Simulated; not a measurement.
# How the conductance of NbC/SiC/NbC changes with thickness, part 2 of 6

Aim: the conductance of NbC/SiC/NbC junctions as the barrier thickens. Both electrodes are NbC rock salt(111); the barrier is SiC zinc blende(111) (whole bilayers). In the first transport cell, after relaxation, the nearest pair of electrode and barrier is Nb–C at 2.18 Å, along the normal, at the lower face and Nb–Si at 3.02 Å, at a slant, at the upper one. All share a net of side 3.14 Å, which strains the lower electrode by -1.3 % and the barrier by +1.4 %, against typed lattice constants near PBE's. The first steps treat the bulk electrodes alone.

PBE DFT, plane waves, PAW files (the session's first sound run).

So far: The structure; The strained electrode.

**3. Relaxation**

System of this step: NbC/SiC/NbC. The cell holds 14 atoms: 7 C, 4 Nb and 3 Si. Its edges and angles: a = 3.140 Å, b = 3.140 Å, c = 34.085 Å, α = 90.0°, β = 90.0°, γ = 120.0°. Vacuum lies along c.

The starting distances are typed guesses, too rough for a quantity that is exponential in distance. A short slab in vacuum serves: only the barrier and the layers next to it are taken over, and later cells can add or drop layers in the barrier's middle. The dipole correction removes the field that unlike faces would set up across the vacuum.

input.yaml

```yaml
crystal:
  lattice:
    - [3.14, 0.0, 0.0]
    - [-1.57, 2.7193197679, 0.0]
    - [0.0, 0.0, 34.0847494624]
  atoms:
    - { symbol: C, position: [0.0, 0.0, 0.2347090745] }
    - { symbol: Nb, position: [0.33333333, 0.66666667, 0.273173052] }
    - { symbol: C, position: [0.66666667, 0.33333333, 0.3116370295] }
    - { symbol: Nb, position: [0.0, 0.0, 0.350101007] }
    - { symbol: C, position: [0.0, 0.0, 0.4219806611] }
    - { symbol: Si, position: [0.33333333, 0.66666667, 0.4403487778] }
    - { symbol: C, position: [0.33333333, 0.66666667, 0.4954531278] }
    - { symbol: Si, position: [0.66666667, 0.33333333, 0.5138212445] }
    - { symbol: C, position: [0.66666667, 0.33333333, 0.5689255945] }
    - { symbol: Si, position: [0.0, 0.0, 0.5872937112] }
    - { symbol: Nb, position: [0.33333333, 0.66666667, 0.649898993] }
    - { symbol: C, position: [0.66666667, 0.33333333, 0.6883629705] }
    - { symbol: Nb, position: [0.0, 0.0, 0.726826948] }
    - { symbol: C, position: [0.33333333, 0.66666667, 0.7652909255] }
kpoints:
  mp_grid: { grid: [8, 8, 1] }
scf:
  occupations: { method: fermi_dirac, width: 0.1 }
  max_iter: 150
hamiltonian:
  xc: pbe
efield:
  axis: 3
  dipole_correction: true
relax:
  f_tol: 0.04
  max_steps: 60
output:
  forces: true
```

On the command line:

```sh
> dft run input.yaml --threads 4 --pin off --max-ram 10240MiB --backend cpu --events-out ev --progress --plain --runs-dir out
```

Numbers of over 12 decimals in the logs are rounded to 6 here.

The log of the run:

```text
[...]
Crystal: 14 atoms, lattice volume = 291.038 Å³
Basis set: ecut = 420 eV, 5645 PW (Γ), exchange–correlation on 48×48×480 points (8 copies of the dense FFT grid, shifted against one another)
Bands: 60, of which v1, the nominal top of the filled ones, is band 46 counted from 1 (45 counted from 0)
Symmetry: 6 space group operations
[...]
k-points: 10 of 64 (time reversal used)
[...]
SCF iter   1: F=—  HF=-21869.034687 eV  |F-HF|=—  |Δ(HF+E_count)|=         —  Δρ=1.47e-2  dr2=2.94e1  ethr=1.77e-3  p=0.037 e·Å  D=2.28e-2 V/Å  ΔV_dip=-0.78 eV  dr2_dipole=3.15e1  V_vac-E_F(+/−)=6.29/7.07 eV  ⟨swp⟩=8.8  Hψ=3323  notcnv=0  defer=5
efield: sawtooth ramp at fractional position 0.9500 (placed from the atoms, in the widest stretch of the axis that holds none; the zero of the levels goes with the place), width 0.1000; the density the first Hamiltonian is built on has a dipole p = 0.037 e·Å; the dipole correction subtracts the counter field D = 2.28e-2 V/Å, which shifts the + side's vacuum level by -0.78 eV against the − side's; the planar-averaged density in the ramp window peaks in size at 4.6e-5 e/Å³
[...]
SCF iter   2: F=—  HF=-21868.796740 eV  |F-HF|=—  |Δ(HF+E_count)|=   2.38e-1  Δρ=5.68e-3  dr2=8.60e-1  ethr=1.77e-3  p=-0.009 e·Å  D=-5.57e-3 V/Å  ΔV_dip=0.19 eV  dr2_dipole=5.48e-1  V_vac-E_F(+/−)=6.60/6.41 eV  ⟨swp⟩=2.3  Hψ=799  notcnv=0  defer=11
[...]
SCF iter   7: F=-21868.781776 eV  HF=-21868.781781 eV  |F-HF|=5.56e-6  |Δ(HF+E_count)|=   2.22e-6  Δρ=1.94e-5  dr2=4.69e-6  ethr=4.35e-8  p=-0.004 e·Å  D=-2.58e-3 V/Å  ΔV_dip=0.09 eV  dr2_dipole=1.96e-6  V_vac-E_F(+/−)=6.60/6.51 eV  ⟨swp⟩=4.6  Hψ=1894  notcnv=0
SCF 1 converged in 7 iterations: F = -21868.781776 eV  dr2 = 4.69e-6
[...]
relax step   1: F+E_penalty+E_count = -21868.78177580 eV  Δ(F+E_penalty+E_count) = +0.000e0 eV  max|allowed force component| = 3.139e0 eV/Å  Δτ_max = 0.0000 Å  (7 SCF iters, dr2 threshold 4.00e-5 eV, accepted)
[...]
SCF iter   1: F=—  HF=-21870.548139 eV  |F-HF|=—  |Δ(HF+E_count)|=         —  Δρ=2.01e-2  dr2=6.51e0  ethr=3.10e-3  p=-0.004 e·Å  D=-2.58e-3 V/Å  ΔV_dip=0.09 eV  dr2_dipole=1.80e-2  V_vac-E_F(+/−)=6.70/6.61 eV  ⟨swp⟩=5.3  Hψ=1615  notcnv=0  defer=9
efield: sawtooth ramp at fractional position 0.9500 (handed on by an earlier solve), width 0.1000; the density the first Hamiltonian is built on has a dipole p = -0.004 e·Å; the dipole correction subtracts the counter field D = -2.58e-3 V/Å, which shifts the + side's vacuum level by +0.09 eV against the − side's; the planar-averaged density in the ramp window peaks in size at 1.1e-6 e/Å³
[...]
SCF iter   2: F=—  HF=-21870.312909 eV  |F-HF|=—  |Δ(HF+E_count)|=   2.35e-1  Δρ=1.31e-2  dr2=1.90e0  ethr=3.10e-3  p=0.012 e·Å  D=7.24e-3 V/Å  ΔV_dip=-0.25 eV  dr2_dipole=5.41e-1  V_vac-E_F(+/−)=6.56/6.81 eV  ⟨swp⟩=2.2  Hψ=1066  notcnv=0  defer=20
[...]
SCF iter   7: F=-21870.173333 eV  HF=-21870.173385 eV  |F-HF|=5.16e-5  |Δ(HF+E_count)|=   1.93e-5  Δρ=7.24e-5  dr2=4.95e-5  ethr=1.09e-7  p=0.002 e·Å  D=1.39e-3 V/Å  ΔV_dip=-0.05 eV  dr2_dipole=7.66e-6  V_vac-E_F(+/−)=6.69/6.74 eV  ⟨swp⟩=4.0  Hψ=2487  notcnv=0
SCF 2 converged in 7 iterations: F = -21870.173333 eV  dr2 = 4.95e-5
relax step   2: F+E_penalty+E_count = -21870.17333296 eV  Δ(F+E_penalty+E_count) = -1.392e0 eV  max|allowed force component| = 1.685e0 eV/Å  Δτ_max = 0.1946 Å  (7 SCF iters, dr2 threshold 1.00e-4 eV, accepted)
SCF iter   1: F=—  HF=-21870.912907 eV  |F-HF|=—  |Δ(HF+E_count)|=         —  Δρ=1.76e-2  dr2=3.19e0  ethr=3.10e-3  p=0.002 e·Å  D=1.39e-3 V/Å  ΔV_dip=-0.05 eV  dr2_dipole=3.23e-1  V_vac-E_F(+/−)=6.76/6.80 eV  ⟨swp⟩=5.6  Hψ=1725  notcnv=0  defer=9
[...]
SCF iter   7: F=-21870.616930 eV  HF=-21870.616946 eV  |F-HF|=1.67e-5  |Δ(HF+E_count)|=   1.75e-5  Δρ=5.81e-5  dr2=1.81e-5  ethr=1.09e-7  p=-0.002 e·Å  D=-9.42e-4 V/Å  ΔV_dip=0.03 eV  dr2_dipole=2.92e-6  V_vac-E_F(+/−)=6.79/6.76 eV  ⟨swp⟩=3.8  Hψ=2458  notcnv=0
SCF 3 converged in 7 iterations: F = -21870.616930 eV  dr2 = 1.81e-5
relax step   3: F+E_penalty+E_count = -21870.61692964 eV  Δ(F+E_penalty+E_count) = -4.436e-1 eV  max|allowed force component| = 6.096e-1 eV/Å  Δτ_max = 0.1949 Å  (7 SCF iters, dr2 threshold 1.00e-4 eV, accepted)
[...]
relax step   4: F+E_penalty+E_count = -21870.65002964 eV  Δ(F+E_penalty+E_count) = -3.310e-2 eV  max|allowed force component| = 2.693e-1 eV/Å  Δτ_max = 0.0919 Å  (6 SCF iters, dr2 threshold 4.86e-5 eV, accepted)
[...]
relax step   5: F+E_penalty+E_count = -21870.65356467 eV  Δ(F+E_penalty+E_count) = -3.535e-3 eV  max|allowed force component| = 7.707e-2 eV/Å  Δτ_max = 0.0153 Å  (5 SCF iters, dr2 threshold 9.50e-6 eV, accepted)
SCF iter   1: F=—  HF=-21870.654036 eV  |F-HF|=—  |Δ(HF+E_count)|=         —  Δρ=3.16e-4  dr2=2.22e-3  ethr=2.13e-5  p=-0.001 e·Å  D=-9.03e-4 V/Å  ΔV_dip=0.03 eV  dr2_dipole=4.62e-4  V_vac-E_F(+/−)=6.79/6.76 eV  ⟨swp⟩=1.6  Hψ=868  notcnv=0  defer=21
[...]
SCF iter   6: F=-21870.653848 eV  HF=-21870.653848 eV  |F-HF|=1.00e-8  |Δ(HF+E_count)|=   8.78e-8  Δρ=1.61e-6  dr2=3.03e-8  ethr=1.09e-10  p=-0.001 e·Å  D=-9.30e-4 V/Å  ΔV_dip=0.03 eV  dr2_dipole=7.41e-9  V_vac-E_F(+/−)=6.79/6.75 eV  ⟨swp⟩=5.0  Hψ=2226  notcnv=0
SCF 6 converged in 6 iterations: F = -21870.653848 eV  dr2 = 3.03e-8
relax step   6: F+E_penalty+E_count = -21870.65384764 eV  Δ(F+E_penalty+E_count) = -2.830e-4 eV  max|allowed force component| = 1.691e-2 eV/Å  Δτ_max = 0.0045 Å  (6 SCF iters, accepted)
SCF converged after 6 iterations
Free energy (F): -21870.653848 eV
[...]
Internal energy: -21870.471426 eV  (E = F + TS)
E sigma→0 (E₀):  -21870.562637 eV
Entropy (-TS):   -0.182421 eV (-13.030 meV/atom)
Fermi energy:    4.566305 eV
Dipole field:    D = -0.001026 V/Å  (p = -0.001651 e·Å, saw-weighted, corrected)
Work function:   Φ+ = 6.7884 eV   Φ− = 6.7534 eV
Levels:          The Fermi level and band energies are counted from a zero that moves with the ramp; work functions are not
[...]
--- Forces (eV/Å), atoms counted from 1 ---
  atom   1  C      0.00000000     0.00000000     0.00074109
  atom   2  Nb    -0.00000000     0.00000000    -0.00058205
  atom   3  C      0.00000000    -0.00000000    -0.00030516
  atom   4  Nb    -0.00000000     0.00000000     0.00301764
  atom   5  C      0.00000000    -0.00000000    -0.00615940
  atom   6  Si     0.00000000     0.00000000     0.00907838
  atom   7  C      0.00000000    -0.00000000    -0.01215913
  atom   8  Si     0.00000000     0.00000000     0.01268155
  atom   9  C      0.00000000    -0.00000000    -0.01691191
  atom  10  Si     0.00000000     0.00000000     0.00521037
  atom  11  Nb     0.00000000    -0.00000000     0.00624627
  atom  12  C      0.00000000     0.00000000    -0.00153796
  atom  13  Nb     0.00000000    -0.00000000     0.00072621
  atom  14  C      0.00000000    -0.00000000    -0.00005245
  max |Σ_I F_I| component: 6.54e-6 eV/Å
--- Relaxed structure (6 steps of the walk, 6 accepted, 0 SCFs on fresh bases) ---
  F+E_penalty+E_count = -21870.65384764 eV   max|allowed force component| = 1.691e-2 eV/Å
  atoms:
    - { symbol: C, position: [7.930164505921511e-18, -1.3028127166248015e-17, 0.247058] }
    - { symbol: Nb, position: [0.333333, 0.666667, 0.275871] }
    - { symbol: C, position: [0.666667, 0.333333, 0.321666] }
    - { symbol: Nb, position: [7.930164505921513e-18, -1.3028127166248014e-17, 0.352897] }
    - { symbol: C, position: [7.930164505921511e-18, -1.3028127166248015e-17, 0.416806] }
    - { symbol: Si, position: [0.333333, 0.666667, 0.433703] }
    - { symbol: C, position: [0.333333, 0.666667, 0.490367] }
    - { symbol: Si, position: [0.666667, 0.333333, 0.507993] }
    - { symbol: C, position: [0.666667, 0.333333, 0.564165] }
    - { symbol: Si, position: [7.930164505921511e-18, -1.3028127166248015e-17, 0.583961] }
    - { symbol: Nb, position: [0.333333, 0.666667, 0.654794] }
    - { symbol: C, position: [0.666667, 0.333333, 0.686808] }
    - { symbol: Nb, position: [7.930164505921511e-18, -1.3028127166248015e-17, 0.731062] }
    - { symbol: C, position: [0.333333, 0.666667, 0.760673] }
```

It took 17 s on 4 threads of Arm Neoverse V2, shared host; peak memory 0.72 GiB.

The steps of the relaxation:

```
step  energy less that of the first step (eV)  largest force component (eV/Å)
   1                                   0.0000                          3.1395
   2                                  -1.3916                          1.6849
   3                                  -1.8352                          0.6096
   4                                  -1.8683                          0.2693
   5                                  -1.8718                          0.0771
   6                                  -1.8721                          0.0169
```

Forces are held to the 6 operations that the run works with; a distortion that breaks them can't arise in this run.

The atoms that moved most (Å):

```
atom     dx     dy      dz  length
  C1  0.000  0.000   0.421   0.421
  C3  0.000  0.000   0.342   0.342
 Si6  0.000  0.000  -0.227   0.227
 Si8  0.000  0.000  -0.199   0.199
  C5  0.000  0.000  -0.176   0.176
  C7  0.000  0.000  -0.173   0.173
Nb11  0.000  0.000   0.167   0.167
  C9  0.000  0.000  -0.162   0.162
```

This step gave:

- free energy: -21870.6538 eV
- Fermi energy: 4.566 eV
- work function, upper face: 6.788 eV
- work function, lower face: 6.753 eV
- dipole moment: -0.001651 e·Å
- dipole field: -0.001026 V/Å

The largest force component on a free atom ends at 0.017 eV/Å. The work functions of the outer faces are 6.75 and 6.79 eV.

(Continued in part 3 of 6.)

[Logs are printed without paths, hosts, clocks, repeated set-up lines and the standing remarks that a program may print on its own settings, such as how far it seeks lower states.]

[Hosts, paths, dates, database ids (printed as entryN), source tags and the programs' standing remarks are cut or masked in the printed files.]
